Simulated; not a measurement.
# The stack of H-CC-H chair under F-BN-H chair, upper layer turned by 180° between two gates

Aim: screening and gap of the neutral stack of H-CC-H chair under F-BN-H chair, upper layer turned by 180° between oppositely charged gates.

Main program and level: unnamed code; plane-wave DFT, r2SCAN-D4, built-in PAW, in the first sound run; inputs show where later runs differ.

## (1) The starting structure

The cell holds 8 atoms: 3 H, 2 C, 1 N, 1 B and 1 F. Cell: a = 2.533 Å, b = 2.533 Å, c = 46.793 Å, α = 90.0°, β = 90.0°, γ = 120.0°. Regions: layer 1: H-CC-H chair, 4 atoms (2 H and 2 C); layer 2: F-BN-H chair, 4 atoms (1 H, 1 N, 1 B and 1 F). Vacuum lies along c.

## (2) Relaxation

The starting cell is a guess, so the in-plane lattice and the atoms are relaxed first, with the slab cut off from its images along the normal.

input.yaml

```yaml
crystal:
  lattice:
    - [2.53275, 0.0, 0.0]
    - [-1.266375, 2.1934258414, 0.0]
    - [0.0, 0.0, 46.7933333346]
  atoms:
    - { symbol: H, position: [0.6666666667, 0.3333333333, 0.4156575011] }
    - { symbol: C, position: [0.6666666667, 0.3333333333, 0.4385240063] }
    - { symbol: C, position: [0.3333333333, 0.6666666667, 0.4493517595] }
    - { symbol: H, position: [0.3333333333, 0.6666666667, 0.4722182647] }
    - { symbol: H, position: [0.6666666667, 0.3333333333, 0.5213705656] }
    - { symbol: "N", position: [0.6666666667, 0.3333333333, 0.5431685425] }
    - { symbol: B, position: [0.0, 0.0, 0.5542100014] }
    - { symbol: F, position: [0.0, 0.0, 0.5843424989] }
  periodic: [true, true, false]
kpoints:
  mp_grid: { grid: [18, 18, 1] }
hamiltonian:
  xc: r2scan
  dispersion: d4
scf:
  occupations: { method: fermi_dirac, width: 0.05 }
  convergence: { dr2_threshold: 1.0e-09 }
relax:
  f_tol: 0.004
  max_steps: 90
  cell: {}
output:
  write_potential: true
  write_density: true
  volumetric_format: npy
```

Command:

```sh
$ dft run input.yaml --threads 4 --pin off --max-ram 6144MiB --backend cpu --events-out ev --progress --plain --runs-dir out
```

Numbers of over 12 decimals in the logs are rounded to 6 here.

Output:

```text
Warning: relax.cell: scf.convergence.dr2_threshold = 1e-9 eV is looser than the 2.49866182855e-10 eV advised for a relaxation that steers and ends on the stress (1e-10 eV for each atom of the cell: 8, times the square of relax.cell.stress_2d_tol = 0.05 N/m over 17.9 Å (the atoms' height at the walk's start and 5 Å past either face), 2.794e-2 GPa, over a crystal's default 0.05). What an SCF threshold leaves in a stress goes as its square root, and in the free energy as the threshold itself, and one threshold admits the most on a small cell: [figures from the program's tests cut] Set scf.convergence.dr2_threshold to 2.49866182855e-10 eV or tighter. [rest of the remark cut]
Engine: dft, x86_64-unknown-linux-gnu
Pseudopotentials: kind: paw
Pseudopotential: H, paw, valence charge 1, recommended cutoff 500 eV (meta_gga), H.paw
Pseudopotential: C, paw, valence charge 4, recommended cutoff 500 eV (meta_gga), C.paw
Pseudopotential: N, paw, valence charge 5, recommended cutoff 500 eV (meta_gga), N.paw
Pseudopotential: B, paw, valence charge 3, recommended cutoff 500 eV (meta_gga), B.paw
Pseudopotential: F, paw, valence charge 7, recommended cutoff 500 eV (meta_gga), F.paw
Functional definition: r2SCAN
  parameter k0 = 0.174
  parameter k1 = 0.065
  parameter a1 = 4.9479
  exchange = r2scan_x(k0 = k0, k1 = k1, a1 = a1)
  correlation = r2scan_c
Crystal: 8 atoms, lattice volume = 259.956 Å³
Basis set: ecut = 500 eV, 6549 PW (Γ), exchange–correlation on 80×80×1440 points (64 copies of the dense FFT grid, shifted against one another)
Bands: 21, of which v1, the nominal top of the filled ones, is band 13 counted from 1 (12 counted from 0)
Symmetry: 6 space group operations
Space group: P3m1 (ITA 156), of the structure as read, at distance tolerance 6.4e-5 Å
k-points: 37 of 324 (time reversal used)
Non-local potential: H, projectors of the file, l = 0: 2, l = 1: 1
Non-local potential: C, projectors of the file, l = 0: 2, l = 1: 2, l = 2: 1
Non-local potential: N, projectors of the file, l = 0: 2, l = 1: 2, l = 2: 1
Non-local potential: B, projectors of the file, l = 0: 2, l = 1: 2, l = 2: 1
Non-local potential: F, projectors of the file, l = 0: 2, l = 1: 2, l = 2: 1
PAW form: soft (Blöchl's): semilocal exchange-correlation on the pseudo side does not see the compensation charge
PAW frozen core: C, regenerated for the run's functional (the file was generated under x = pbe(κ = 0.804, μ = 0.219515), c = pbe(β = 0.066725))
PAW frozen core: N, regenerated for the run's functional (the file was generated under x = pbe(κ = 0.804, μ = 0.219515), c = pbe(β = 0.066725))
PAW frozen core: B, regenerated for the run's functional (the file was generated under x = pbe(κ = 0.804, μ = 0.219515), c = pbe(β = 0.066725))
PAW frozen core: F, regenerated for the run's functional (the file was generated under x = pbe(κ = 0.804, μ = 0.219515), c = pbe(β = 0.066725))
PAW one-centre angular grid: H, 302 points (default); XC on 160 Gauss nodes
PAW one-centre angular grid: C, 302 points (default); XC on 239 of its mesh's 2573 points in the sphere
PAW one-centre angular grid: N, 302 points (default); XC on 160 Gauss nodes
PAW one-centre angular grid: B, 302 points (default); XC on 160 Gauss nodes
PAW one-centre angular grid: F, 302 points (default); XC on 160 Gauss nodes
Initial density: superposition of atomic densities (neutral atoms: chi_scale 0, normalization atom), corrected by the library's trained network
Initial wavefunctions: pseudopotential atomic-orbital guess
Functional: x = r2scan, c = r2scan; τ floored in thin density (d = 2e-4 eV/Å³)
SCF iter   1: F=—  HF=-1905.681467 eV  |F-HF|=—  |Δ(HF+E_count)|=         —  Δρ=7.79e-3  dr2=3.70e-1  dr2_τ=8.26e-1  ethr=1.77e-3  ⟨swp⟩=14.5  Hψ=7565  notcnv=0  defer=43
preconditioner: auto → Resta (q_TF=auto, 1.859 Å⁻¹)  ε∞=1.5  [insulator: Δε(μ)=2.764 eV  Ē_g=16.674 eV  σ=0.050 eV  W_gap=1.00  n_scr=26 (ndim 8)  ℏωp=11.7 eV  f_vac=0.770  D(μ)=0.00/eV (n_scr^D=0)  ε∞_Penn≈1.5  vacuum switching on, ρ_ref=2.0e-2 e/Å³]
SCF iter   2: F=—  HF=-1905.682842 eV  |F-HF|=—  |Δ(HF+E_count)|=   1.37e-3  Δρ=7.44e-3  dr2=1.45e-1  dr2_τ=8.61e-3  ethr=1.42e-3  ⟨swp⟩=3.6  Hψ=1968  notcnv=0  defer=92
SCF iter   3: F=—  HF=-1905.660842 eV  |F-HF|=—  |Δ(HF+E_count)|=   2.20e-2  Δρ=2.52e-3  dr2=1.23e-2  dr2_τ=4.54e-4  ethr=5.59e-4  ⟨swp⟩=3.5  Hψ=1772  notcnv=0  defer=90
SCF iter   4: F=—  HF=-1905.661161 eV  |F-HF|=—  |Δ(HF+E_count)|=   3.19e-4  Δρ=6.63e-4  dr2=3.10e-3  dr2_τ=8.11e-5  ethr=4.71e-5  ⟨swp⟩=3.1  Hψ=1881  notcnv=0  defer=101
SCF iter   5: F=—  HF=-1905.660784 eV  |F-HF|=—  |Δ(HF+E_count)|=   3.77e-4  Δρ=2.83e-4  dr2=3.92e-4  dr2_τ=9.67e-6  ethr=1.19e-5  ⟨swp⟩=2.7  Hψ=1271  notcnv=0  defer=101
SCF iter   6: F=—  HF=-1905.660738 eV  |F-HF|=—  |Δ(HF+E_count)|=   4.65e-5  Δρ=5.39e-5  dr2=4.91e-6  dr2_τ=8.06e-7  ethr=1.51e-6  ⟨swp⟩=2.8  Hψ=1265  notcnv=0  defer=101
SCF iter   7: F=—  HF=-1905.660748 eV  |F-HF|=—  |Δ(HF+E_count)|=   1.04e-5  Δρ=1.34e-5  dr2=6.34e-7  dr2_τ=4.22e-8  ethr=1.89e-8  ⟨swp⟩=3.6  Hψ=1581  notcnv=0  defer=101
SCF iter   8: F=—  HF=-1905.660765 eV  |F-HF|=—  |Δ(HF+E_count)|=   1.66e-5  Δρ=5.57e-6  dr2=1.18e-7  dr2_τ=4.04e-9  ethr=2.44e-9  ⟨swp⟩=3.0  Hψ=1315  notcnv=0  defer=101
SCF iter   9: F=—  HF=-1905.660765 eV  |F-HF|=—  |Δ(HF+E_count)|=   4.28e-8  Δρ=1.65e-6  dr2=1.14e-8  dr2_τ=8.97e-10  ethr=4.52e-10  ⟨swp⟩=3.4  Hψ=1360  notcnv=0  defer=101
SCF iter  10: F=-1905.660765 eV  HF=-1905.660765 eV  |F-HF|=2.50e-9  |Δ(HF+E_count)|=   8.42e-9  Δρ=4.01e-7  dr2=3.27e-10  dr2_τ=7.46e-11  ethr=3.85e-12  ⟨swp⟩=10.7  Hψ=6386  notcnv=0
SCF 1 converged in 10 iterations: F = -1905.660765 eV  dr2 = 3.27e-10
  greatest PAW one-centre occupation: 0.937 electrons in one spin orbital (limit 2), on the F atom at site 7 (counted from 0), in its partial waves of l = 0
relax step   1: F+E_penalty+E_count = -1905.66076498 eV  Δ(F+E_penalty+E_count) = +0.000e0 eV  max|allowed force component| = 3.563e0 eV/Å  Δτ_max = 0.0000 Å  P = +8.061 N/m  Ω = 259.956 Å³  fix = [c, alpha, beta]  reactions: c +0.000 N/m  (10 SCF iters, accepted)
Crystal: 8 atoms, lattice volume = 266.701 Å³
Basis set: ecut = 500 eV, 6843 PW (Γ), exchange–correlation on 80×80×1440 points (64 copies of the dense FFT grid, shifted against one another)
Initial density: handed on by an earlier stage of this run
Initial wavefunctions: those handed on with the density
iter 1 solved again at ethr=1.75e-3 eV; its pass at ethr=3.10e-3 eV (dr2=4.55e-1 eV) is discarded
[...]
relax step   5: F+E_penalty+E_count = -1905.92400845 eV  Δ(F+E_penalty+E_count) = -1.308e-4 eV  max|allowed force component| = 1.852e-2 eV/Å  Δτ_max = 0.0070 Å  P = +0.057 N/m  Ω = 268.079 Å³  energy of the carried Pulay correction = -1.060e-3 eV  fix = [c, alpha, beta]  reactions: c +0.000 N/m  (8 SCF iters, accepted)
[...]
relax step   6: F+E_penalty+E_count = -1905.92401033 eV  Δ(F+E_penalty+E_count) = -1.878e-6 eV  max|allowed force component| = 1.416e-3 eV/Å  Δτ_max = 0.0003 Å  P = +0.004 N/m  Ω = 268.132 Å³  energy of the carried Pulay correction = -1.067e-3 eV  fix = [c, alpha, beta]  reactions: c +0.000 N/m  (5 SCF iters, accepted)
Initial wavefunctions: pseudopotential atomic-orbital guess (no wavefunctions were taken with the density)
iter 1 solved again at ethr=2.62e-7 eV; its pass at ethr=3.10e-3 eV (dr2=6.81e-5 eV) is discarded
SCF iter   1: F=—  HF=-1905.924412 eV  |F-HF|=—  |Δ(HF+E_count)|=         —  Δρ=8.04e-5  dr2=6.68e-7  dr2_τ=1.34e-6  ethr=2.62e-7  ⟨swp⟩=5.4  Hψ=11068  notcnv=0
preconditioner: auto → Resta (q_TF=auto, 1.849 Å⁻¹)  ε∞=1.5  [insulator: Δε(μ)=2.280 eV  Ē_g=16.026 eV  σ=0.050 eV  W_gap=1.00  n_scr=26 (ndim 8)  ℏωp=11.6 eV  f_vac=0.785  D(μ)=0.00/eV (n_scr^D=0)  ε∞_Penn≈1.5  vacuum switching on, ρ_ref=1.9e-2 e/Å³]
SCF iter   2: F=—  HF=-1905.924866 eV  |F-HF|=—  |Δ(HF+E_count)|=   4.54e-4  Δρ=4.03e-5  dr2=1.76e-7  dr2_τ=9.34e-6  ethr=2.57e-9  ⟨swp⟩=4.4  Hψ=2326  notcnv=0
SCF iter   3: F=—  HF=-1905.925090 eV  |F-HF|=—  |Δ(HF+E_count)|=   2.24e-4  Δρ=5.57e-6  dr2=1.10e-7  dr2_τ=1.43e-8  ethr=6.76e-10  ⟨swp⟩=3.7  Hψ=2011  notcnv=0
SCF iter   4: F=—  HF=-1905.925094 eV  |F-HF|=—  |Δ(HF+E_count)|=   3.87e-6  Δρ=1.23e-6  dr2=5.63e-9  dr2_τ=1.26e-9  ethr=4.22e-10  ⟨swp⟩=3.0  Hψ=1653  notcnv=0
SCF iter   5: F=—  HF=-1905.925094 eV  |F-HF|=—  |Δ(HF+E_count)|=   2.87e-7  Δρ=6.64e-7  dr2=1.34e-9  dr2_τ=2.50e-10  ethr=2.17e-11  ⟨swp⟩=3.0  Hψ=1506  notcnv=0
SCF iter   6: F=—  HF=-1905.925095 eV  |F-HF|=—  |Δ(HF+E_count)|=   6.34e-8  Δρ=3.03e-7  dr2=1.04e-9  dr2_τ=1.98e-11  ethr=3.85e-12  ⟨swp⟩=19.5  Hψ=7329  notcnv=0
iter 7 met the thresholds in force, and the SCF goes on: an eigenvalue changes by 12.09 meV, over its tolerance of 1.03 meV (output.eigenvalues, Limitations)
SCF iter   7: F=-1905.925095 eV  HF=-1905.925095 eV  |F-HF|=2.73e-9  |Δ(HF+E_count)|=  6.91e-10  Δρ=6.21e-8  dr2=1.39e-11  dr2_τ=1.30e-12  ethr=3.85e-12  ⟨swp⟩=11.8  Hψ=5192  notcnv=0
iter 8 met the thresholds in force, and the SCF goes on: an eigenvalue changes by 11.01 meV, over its tolerance of 1.01 meV (output.eigenvalues, Limitations)
SCF iter   8: F=-1905.925095 eV  HF=-1905.925095 eV  |F-HF|=1.88e-9  |Δ(HF+E_count)|=  7.93e-10  Δρ=1.77e-8  dr2=1.05e-12  dr2_τ=1.49e-13  ethr=1.00e-12  ⟨swp⟩=8.6  Hψ=4601  notcnv=0
Mixer restart at iter 8: flushing history
SCF iter   9: F=-1905.925095 eV  HF=-1905.925095 eV  |F-HF|=3.66e-11  |Δ(HF+E_count)|=   1.95e-9  Δρ=1.73e-8  dr2=2.72e-12  dr2_τ=4.91e-14  ethr=1.00e-12  ⟨swp⟩=11.6  Hψ=5286  notcnv=0
SCF 7 converged in 9 iterations: F = -1905.925095 eV  dr2 = 2.72e-12
relax step   7: F+E_penalty+E_count = -1905.92509453 eV  Δ(F+E_penalty+E_count) = -1.084e-3 eV  max|allowed force component| = 1.461e-3 eV/Å  Δτ_max = 0.0000 Å  P = +0.006 N/m  Ω = 268.132 Å³  fix = [c, alpha, beta]  reactions: c +0.000 N/m  stress off target by 6.48e-3 N/m on what of the cell is left free  SCF on the basis re-selected at this cell (its energy is not comparable with the rows above)  (9 SCF iters)
basis re-selected at this cell: Δ(F+E_penalty+E_count) = -1.084e-3 eV, ΔP = +0.002 N/m vs the last step (what re-selecting the basis moved, of the pressure what is left beyond the Pulay correction that the steps carried, after the strain that the cell walked since its last selection, with what the two solves' SCF thresholds leave and, on support functions, any second-order correction that the steps lacked; it is no m [...]
WARN: The output density's exchange-correlation potential varies sharply where the density is thin. Do not read a vacuum level from v_tot or v_xc, or from such a field of the output density. On a cell that repeats whose density bears no net charge and no dipole along the vacuum's axis use v_es (v_loc + v_h of the components); under efield.dipole_correction with no amplitude use v_es + v_field, which holds any externa [...]
SCF converged after 9 iterations
an eigenvalue changed by more than its tolerance at an iteration that met the thresholds in force, so the SCF went on 2 times, its first undamped step at iteration 8: the last check found none over its tolerance
Free energy (F): -1905.925095 eV
Harris-Foulkes:  -1905.925095 eV  (|F-HF|=3.66e-11)
Internal energy: -1905.925095 eV  (E = F + TS)
E sigma→0 (E₀):  -1905.925095 eV
Fermi energy:    -5.525062 eV
--- Per-component energies (eV) ---
  E_band       = -401.135186
  E_kinetic    = 618.187399
  E_local      = -94224.014252  (includes V_loc(G=0)·N_el)
  E_nonlocal   = 186.675793
  E_hartree    = 46757.460798
  E_xc         = -293.318530
  E_vxc        = -413.591214  (∫ρ·V_xc dr)
  E_paw        = -616.061195  (= ΣΔE_a)
  E_vpaw       = -108.429211  (= ΣTr[D̂ρ^β])
  E_aug_tail   = -0.000404  (compensation charges beyond the density's cutoff)
  E_vtau       = 25.115272  (kinetic-family band-sum trace: ∫τ·v_τ [+ j·A + Jᵃ·Aᵃ] dr)
  E_ewald      = 45665.548285
  E_disp       = -0.274045  (pairwise vdW)
  E_core_change = -0.128946  (= ΣΔE_core)
  E_smearing   = -0.000000  (= −TS)
  E_closure    = 0.000000  (closes the sum)
  Σ components = -1905.925095   (vs F -1905.925095, Δ=0.00e0)
--- Forces (eV/Å), atoms counted from 1 ---
  atom   1  H      0.00000000    -0.00000000     0.00055680
  atom   2  C      0.00000000     0.00000000    -0.00036400
  atom   3  C      0.00000000    -0.00000000     0.00010827
  atom   4  H      0.00000000     0.00000000    -0.00027302
  atom   5  H      0.00000000     0.00000000    -0.00063303
  atom   6  N      0.00000000    -0.00000000     0.00029411
  atom   7  B      0.00000000     0.00000000     0.00145694
  atom   8  F      0.00000000    -0.00000000    -0.00117856
  max |Σ_I F_I| component: 3.25e-5 eV/Å
--- 2D stress c σ (N/m, compression-positive) ---
        0.006478      -0.000000      -0.000000
       -0.000000       0.006478      -0.000000
       -0.000000      -0.000000       0.000000
  P = ½ c Tr σ = 0.0065 N/m
--- Band table (eV; the first three rows and the last of 37) ---
  k-point 0: bands = [... 9 lower, -8.4458, -8.4458, -6.6814, -6.6814, -4.4178 (-4.4178°), -3.6683, -3.2142, -2.6782, ... 4 higher]
  k-point 1: bands = [... 9 lower, -8.6222, -8.5169, -6.8910, -6.7224, -4.3296 (-4.3296°), -3.5758, -3.1306, -2.6156, ... 4 higher]
  k-point 2: bands = [... 9 lower, -9.1520, -8.7199, -7.3847, -6.8300, -4.0709 (-4.0709°), -3.3000, -2.8978, -2.4414, ... 4 higher]
  k-point 36: bands = [... 9 lower, -13.0381, -11.0114, -9.2069, -8.8524, -0.3548, 1.3053, 1.3533, 3.2728, ... 4 higher]
  ° read free of the cell's end (the report's vacuum.weakly_bound_levels)
--- Relaxed structure (6 steps of the walk, 6 accepted, 1 SCFs on fresh bases) ---
  F+E_penalty+E_count = -1905.92509453 eV   max|allowed force component| = 1.461e-3 eV/Å   (the final SCF, on the basis selected at the relaxed cell)
  cell:  # Å, volume = 268.1319 Å³
    - [2.572272, 2.92522743741501e-18, 0]
    - [-1.286136, 2.227653, 0]
    - [0, 0, 46.7933333346]
  atoms:
    - { symbol: H, position: [0.666667, 0.333333, 0.420469] }
    - { symbol: C, position: [0.666667, 0.333333, 0.444032] }
    - { symbol: C, position: [0.333333, 0.666667, 0.453762] }
    - { symbol: H, position: [0.333333, 0.666667, 0.477327] }
    - { symbol: H, position: [0.666667, 0.333333, 0.516521] }
    - { symbol: N, position: [0.666667, 0.333333, 0.538304] }
    - { symbol: B, position: [-2.8830633797472775e-17, -1.8503717076008866e-17, 0.550041] }
    - { symbol: F, position: [-3.1271408836976235e-17, -1.8503717076008866e-17, 0.578389] }
```

Wall time 48 s (4 threads of Intel Xeon 6975P-C (Granite Rapids), shared host); peak memory 1.2 GiB.

Step by step:

| step | energy less that of the first step (eV) | largest force component (eV/Å) | volume (Å³) |
| --- | --- | --- | --- |
| 1 | 0.0000 | 3.5628 | 259.96 |
| 2 | -0.2148 | 2.0120 | 266.70 |
| 3 | -0.2604 | 0.4422 | 267.79 |
| 4 | -0.2631 | 0.0871 | 267.92 |
| 5 | -0.2632 | 0.0185 | 268.08 |
| 6 | -0.2632 | 0.0014 | 268.13 |
| 7* | -0.2643 | 0.0015 | 268.13 |

Relaxation steps marked * repeat the geometry before them on a plane-wave basis chosen anew for their cell, so energy and pressure can jump there.

Forces are held to the 6 operations that the run works with; a distortion that breaks them can't arise in this run.

| cell as run | before | after | change |
| --- | --- | --- | --- |
| a (Å) | 2.533 | 2.572 | +1.6 % |
| b (Å) | 2.533 | 2.572 | +1.6 % |

The atoms that moved most (Å, along periodic axes as changes of fractional coordinates times the final cell, across vacuum about the mean position):

| atom | dx | dy | dz | length |
| --- | --- | --- | --- | --- |
| F8 | 0.000 | 0.000 | -0.279 | 0.279 |
| C2 | 0.000 | 0.000 | 0.258 | 0.258 |
| H4 | 0.000 | 0.000 | 0.239 | 0.239 |
| N6 | 0.000 | 0.000 | -0.228 | 0.228 |
| H5 | 0.000 | 0.000 | -0.227 | 0.227 |
| H1 | 0.000 | 0.000 | 0.225 | 0.225 |
| C3 | 0.000 | 0.000 | 0.206 | 0.206 |
| B7 | 0.000 | 0.000 | -0.195 | 0.195 |

Final coordinates:

```cif
data_structure
_symmetry_space_group_name_H-M 'P 1'
_symmetry_Int_Tables_number 1
_cell_length_a 2.5723
_cell_length_b 2.5723
_cell_length_c 46.7933
_cell_angle_alpha 90.000
_cell_angle_beta 90.000
_cell_angle_gamma 120.000
_cell_volume 268.13
loop_
_atom_site_label
_atom_site_type_symbol
_atom_site_fract_x
_atom_site_fract_y
_atom_site_fract_z
_atom_site_occupancy
H1 H 0.66667 0.33333 0.42047 1
C2 C 0.66667 0.33333 0.44403 1
C3 C 0.33333 0.66667 0.45376 1
H4 H 0.33333 0.66667 0.47733 1
H5 H 0.66667 0.33333 0.51652 1
N6 N 0.66667 0.33333 0.53830 1
B7 B 0.00000 0.00000 0.55004 1
F8 F 0.00000 0.00000 0.57839 1
```

This step gave:

| Item | Value |
| --- | --- |
| gap on the k-mesh | 2.264 eV |

The lattice constant a goes from 2.533 to 2.572 Å.

(Part 1 of 3 ends here.)

[Logs are printed without paths, hosts, clocks, repeated set-up lines and the standing remarks that a program may print on its own settings, such as how far it seeks lower states.]

[Hosts, paths, dates, database ids (printed as entryN), source tags and the programs' standing remarks are cut or masked in the printed files.]

[Maps of the electrostatic potential energy from the program leave out the sawtooth potential of an applied field or a dipole correction, so their vacuum need not be flat; planar profiles and work functions include it.]
